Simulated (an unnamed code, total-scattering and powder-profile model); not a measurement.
**Be2BiSb2: G(r) from the structure**

Space group I4/mmm (no. 139), a = 4.7004 Å, c = 9.9817 Å.

```csv
site,atom,x,y,z
2a,Bi,0,0,0
4e,Sb,1/2,1/2,0.1441
4d,Be,0,1/2,1/4
```

The structure is made up (other elements in a known structure type) and was relaxed with DFT (PBE) in that symmetry; it need not be stable.

Simulated PDF in the usual small-box form: Gaussian pair peaks weighted by bi bj/⟨b⟩² (atomic numbers for X-rays), the baseline −4πρ₀r, resolution damping and a Fourier cut at Qmax. Settings: X-ray weights (bi = Z), Uiso Bi 0.0049, Sb 0.0048, Be 0.0093 Å², Qmax 22 Å⁻¹, Qdamp 0.03 Å⁻¹, Qbroad 0.017 Å⁻¹, δ₂ 2 Å², r up to 12.0 Å.

Predict G(r) up to 12 Å.

| maximum (Å) | G (Å⁻²) | heaviest pairs near it |
| --- | --- | --- |
| 2.90 | -0.5 | Sb–Sb 2.877 Å, 1 per Sb on average |
| 3.60 | 10.8 | Bi–Sb 3.552 to 3.622 Å, 10 per Bi on average |
| 3.96 | 0.8 | Sb–Sb 3.939 Å, 4 per Sb on average |

Weights bi bj/⟨b⟩² an atom pair: Bi–Bi 4.62, Bi–Sb 2.84, Bi–Be 0.22, Sb–Sb 1.75, Sb–Be 0.14, Be–Be 0.01.

Further pairs under 3.3 Å, not among the heaviest above: Sb–Be 2.577 Å, 4 per Sb.

Maxima of clear prominence from the shortest distance on, r in Å (G in Å⁻²): 2.90 (-0.5), 3.60 (10.8), 3.96 (0.8), 4.69 (3.0), 5.49 (-0.8), 5.95 (10.2), 6.62 (0.9), 7.57 (10.6), 7.95 (1.0), 8.54 (-1.6), 8.97 (6.9), 10.06 (3.1), 10.48 (-0.4), 11.10 (8.2).

Partial contributions at the maxima (each with its share of the baseline):

```csv
r (Å),Bi-Bi,Bi-Sb,Bi-Be,Sb-Sb,Sb-Be,Be-Be
2.90,-0.3,-0.6,-0.1,0.6,-0.1,0.0
3.60,-0.4,11.7,0.1,-0.5,-0.1,0.0
3.95,-0.4,-0.9,-0.1,2.3,-0.1,0.0
4.70,2.7,-1.3,-0.1,1.6,0.1,0.0
5.50,-0.7,-1.3,-0.1,1.1,0.1,0.0
5.95,3.8,3.7,0.3,2.5,-0.1,0.0
6.60,1.3,-1.2,-0.1,0.5,0.4,0.0
7.55,-0.8,11.8,0.1,-0.6,-0.2,0.0
7.95,-0.8,2.7,0.1,-1.1,0.2,0.0
8.55,-0.8,-2.0,-0.1,1.2,0.1,0.0
8.95,5.3,-2.0,0.3,3.4,-0.2,0.0
10.05,-0.5,4.1,0.3,-0.7,-0.2,0.0
```

Run time: 86 s on 4 threads of Arm Neoverse N1, shared host (unnamed code, cell relaxation, PBE, Be2BiSb2, 5 atoms, k-mesh 9×9×9, cutoff 420 eV).

[Logs are printed without paths, hosts, clocks, repeated set-up lines and the standing remarks that a program may print on its own settings, such as how far it seeks lower states.]

[A formula made up here can match a known compound.]
